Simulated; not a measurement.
# Offsets and T(E) for MgO/LiF, part 5 of 5

Aim: the band alignment of MgO/LiF and what a thin layer of the second crystal passes. The lead is MgO rock salt(001) and the layer set into it LiF rock salt(001), on a common net of side 2.878 Å (-4.2 % and +0.0 % against typed lattice constants near PBE's). Layer spacings come from each crystal relaxed along the normal on that net, and the joins take the mean spacing. The first steps treat the bulk crystals alone. LDA has lattice constants of its own, so the true strain differs.

LDA DFT, plane waves, PAW files (the session's first sound run).

So far. Step 13 (Relaxing the interfaces): The largest force component on a free atom ends at 0.024 eV/Å. Step 14 (T(E) with relaxed joins, stack MgO 9 / LiF 8, barrier …): At the listed wavevectors the lead's channels close after +0.04 eV and open again at +5.43 eV (grid energies). At +5.63 eV, 0.2 eV over the upper of these grid energies, the mean transmission is 4.6e-5, and at -0.16 eV it is 1.8e-14.

The structure was built from a prototype and need not be the compound's stable phase.

## 15. Band offsets on the relaxed joins

This step: Band offsets by the line-up of averaged potentials, LDA DFT, plane waves, PAW files.

The spacings at the joins set the interface dipole, so the alignment is repeated on the relaxed stack.

File align.yaml:

```yaml
offset:
  left: { bulk: { run: MgO.run }, window: [6.799, 11.014], period: 2.1074 }
  right: { bulk: { run: LiF.run }, window: [24.164, 27.98], period: 1.9081 }
  interface: { run: relaxed.run, axis: 3 }
```

On the command line:

```sh
$ dft align-bands align.yaml -- --threads 4 --pin off
```

Numbers of over 12 decimals in the logs are rounded to 6 here.

The program printed:

```text
valence offset -2.915 eV, conduction offset +0.861 eV (right less left)
[...]
line-up +3.5923 eV
```

Wall time 0.09 s (4 threads of Arm Neoverse V1, shared host).

Numbers from this step:

```yaml
valence_band_offset: -2.915 eV
conduction_band_offset: 0.8613 eV
line_up_of_the_mean_potentials: 3.592 eV
climb_of_the_potential_across_the_left_window: 1.93e-5 eV
climb_of_the_potential_across_the_right_window: -0.006254 eV
```

The valence offset is -2.92 eV. Inside the windows the averaged potential varies by 0.018 eV at most, within the program's limit of 0.03 eV. By hand: the valence edge lies +5.661 eV from the mean potential in the first crystal and -0.847 eV in the second, and the means differ by +3.592 eV across the join, so the offset is (-0.847) − (+5.661) + (+3.592) = -2.915 eV.

## 16. A check of the settings: output.transmission.temperature = 77.0

This step: LDA DFT, plane waves, PAW files; ballistic transmission by layer matching, the first crystal as both leads; changed: output.transmission.temperature = 77.0.

System of this step: MgO (9) / LiF (2). The cell holds 22 atoms: 9 O, 9 Mg, 2 F and 2 Li. Its edges and angles: a = 2.878 Å, b = 2.878 Å, c = 22.873 Å, α = 86.4°, β = 86.4°, γ = 90.0°. Regions: 0: MgO, 18 atoms (9 O and 9 Mg); 1: LiF, 4 atoms (2 F and 2 Li). The structure's axis is c.

This run repeats an earlier one, its twin (the barrier run, MgO 9 / LiF 2), with one setting changed (output.transmission.temperature; files written aside). It is meant to test how the leads' temperature enters. Where the input is shown as a difference, that is against the step before, not the twin.

File input.yaml:

```yaml
crystal:
  lattice:
    - [2.878, 0.0, 0.0]
    - [0.0, 2.878, 0.0]
    - [1.439, 1.439, 22.7824405444]
  atoms:
    - { symbol: O, position: [0.0, 0.0, 0.0] }
    - { symbol: Mg, position: [0.5, 0.5, 0.0] }
    - { symbol: O, position: [0.4537501195, 0.4537501195, 0.0924997609] }
    - { symbol: Mg, position: [-0.0462498805, -0.0462498805, 0.0924997609] }
    - { symbol: O, position: [-0.0924997609, -0.0924997609, 0.1849995219] }
    - { symbol: Mg, position: [0.4075002391, 0.4075002391, 0.1849995219] }
    - { symbol: O, position: [0.3612503586, 0.3612503586, 0.2774992828] }
    - { symbol: Mg, position: [-0.1387496414, -0.1387496414, 0.2774992828] }
    - { symbol: O, position: [-0.1849995219, -0.1849995219, 0.3699990437] }
    - { symbol: Mg, position: [0.3150004781, 0.3150004781, 0.3699990437] }
    - { symbol: O, position: [0.2687505977, 0.2687505977, 0.4624988047] }
    - { symbol: Mg, position: [-0.2312494023, -0.2312494023, 0.4624988047] }
    - { symbol: O, position: [-0.2774992828, -0.2774992828, 0.5549985656] }
    - { symbol: Mg, position: [0.2225007172, 0.2225007172, 0.5549985656] }
    - { symbol: O, position: [0.1762508367, 0.1762508367, 0.6474983265] }
    - { symbol: Mg, position: [-0.3237491633, -0.3237491633, 0.6474983265] }
    - { symbol: O, position: [-0.3699990437, -0.3699990437, 0.7399980875] }
    - { symbol: Mg, position: [0.1300009563, 0.1300009563, 0.7399980875] }
    - { symbol: F, position: [0.0859382471, 0.0859382471, 0.8281235058] }
    - { symbol: Li, position: [-0.4140617529, -0.4140617529, 0.8281235058] }
    - { symbol: F, position: [-0.4559372908, -0.4559372908, 0.9118745816] }
    - { symbol: Li, position: [0.0440627092, 0.0440627092, 0.9118745816] }
kpoints:
  mp_grid: { grid: [8, 8, 1] }
scf:
  occupations: { method: fixed }
  max_iter: 120
hamiltonian:
  xc: lda
output:
  eigenvalues: true
  transmission:
    leads: [[8, 10]]
    kpoints: [[0.0, 0.0]]
    e_range: [-1.5, 7.3]
    de: 0.11
    temperature: 77.0
  write_potential: true
  write_density: true
  volumetric_format: npy
```

On the command line:

```sh
$ dft run input.yaml --threads 4 --pin off --max-ram 10240MiB --backend cpu --events-out ev --progress --plain --runs-dir out
```

The program printed:

```text
[...]
Crystal: 22 atoms, lattice volume = 188.704 Å³
Basis set: ecut = 420 eV, 3689 PW (Γ)
Bands: 104, of which v1, the nominal top of the filled ones, is band 82 counted from 1 (81 counted from 0)
Symmetry: 4 space group operations
k-points: 21 of 64
[...]
SCF iter   1: F=—  HF=-24137.781232 eV  |F-HF|=—  |Δ(HF+E_count)|=         —  Δρ=1.94e-2  dr2=5.54e-1  ethr=1.77e-3  ⟨swp⟩=5.2  Hψ=7888  notcnv=0  defer=397
[...]
SCF iter   8: F=-24137.565089 eV  HF=-24137.565089 eV  |F-HF|=4.16e-8  |Δ(HF+E_count)|=   8.47e-8  Δρ=6.61e-6  dr2=5.43e-8  ethr=6.10e-11  ⟨swp⟩=12.7  Hψ=10572  notcnv=0
SCF 1 converged in 8 iterations: F = -24137.565089 eV  dr2 = 5.43e-8
[...]
transmission: 4 of 38 steps passed
transmission: 8 of 38 steps passed
[...]
transmission: 38 of 38 steps passed
SCF converged after 8 iterations
Free energy (F): -24137.565089 eV
[...]
Internal energy: -24137.565089 eV  (E = F + TS)
E sigma→0 (E₀):  -24137.565089 eV
Fermi energy:    7.885377 eV
[...]
--- Band table (eV; the first three rows and the last of 21) ---
  k-point 0: bands = [... 78 lower, 7.7844, 7.8130, 7.8854, 7.8854, 13.2815, 13.8322, 13.9633, 15.2505, ... 18 higher]
  k-point 1: bands = [... 78 lower, 7.7118, 7.7452, 7.8153, 7.8373, 13.8525, 14.2717, 14.3836, 15.4183, ... 18 higher]
  k-point 2: bands = [... 78 lower, 7.4989, 7.5256, 7.6322, 7.6998, 14.7382, 15.2662, 15.3280, 15.7061, ... 18 higher]
  k-point 20: bands = [... 78 lower, 6.4453, 6.4995, 6.6323, 6.6425, 16.9546, 16.9592, 17.3420, 17.3602, ... 18 higher]
--- Transmission ---
  basis      : 69 plane waves across, 38 finite elements along
  points     : 1, as listed
[...]
channels       : 0.000000e0 a spin
[...]
slowest decay  : 0.3507 /Å at (0.0000, 0.0000)
  junction   : crystal 0 to crystal 0, 8.79 to 29.46 Å
    transmission   : 0.000000e0 a spin
[...]
```

Wall time 9.6 s (4 threads); peak memory 0.79 GiB; 37 s of CPU time.

Numbers from this step:

```
free energy       : -24137.5651 eV
Fermi energy      : 7.885 eV
gap on the k-mesh : 5.396 eV
```

One spin. Transmission, mean over the listed wavevectors against energy, zero at the highest filled level on the SCF mesh:

| energy (eV) | transmission, mean over the listed wavevectors |
| --- | --- |
| -1.500 | 0.00391 |
| -0.950 | 0.00343 |
| -0.510 | 0.00265 |
| 0.040 | 2.7e-4 |
| 0.480 | 0 |
| 1.030 | 0 |
| 1.470 | 0 |
| 2.020 | 0 |
| 2.460 | 0 |
| 3.010 | 0 |
| 3.450 | 0 |
| 4.000 | 0 |
| 4.550 | 0 |
| 4.990 | 0 |
| 5.430 | 0.953 |
| 5.540 | 0.931 |
| 5.980 | 0.876 |
| 6.530 | 0.883 |
| 6.970 | 0.916 |

The temperature enters the conductance and not T(E) itself. No conductance was computed here for it to change.

## 17. Results

- valence-band offset (barrier less lead): -3.65 eV
- conduction-band offset (barrier less lead): 0.124 eV
- valence-band offset, relaxed joins: -2.92 eV
- conduction-band offset, relaxed joins: 0.861 eV

In words: On joins as laid the valence offset is -3.65 eV and the conduction offset +0.12 eV. The second crystal's gap straddles the lead's (type I), so it is a barrier for electrons and for holes. Relaxing the joins moves the cell's gap from 5.43 to 5.51 eV. The offsets join the lowest edges, whatever their valley, so carriers of one wavevector can meet a higher barrier. On relaxed joins the offsets are -2.92 and +0.86 eV, of the same type. A semilocal functional narrows gaps, and that error enters the offsets. The transmission is the mean over the listed wavevectors alone, without spin-orbit coupling.

[Logs are printed without paths, hosts, clocks, repeated set-up lines and the standing remarks that a program may print on its own settings, such as how far it seeks lower states.]

[Hosts, paths, dates, database ids (printed as entryN), source tags and the programs' standing remarks are cut or masked in the printed files.]
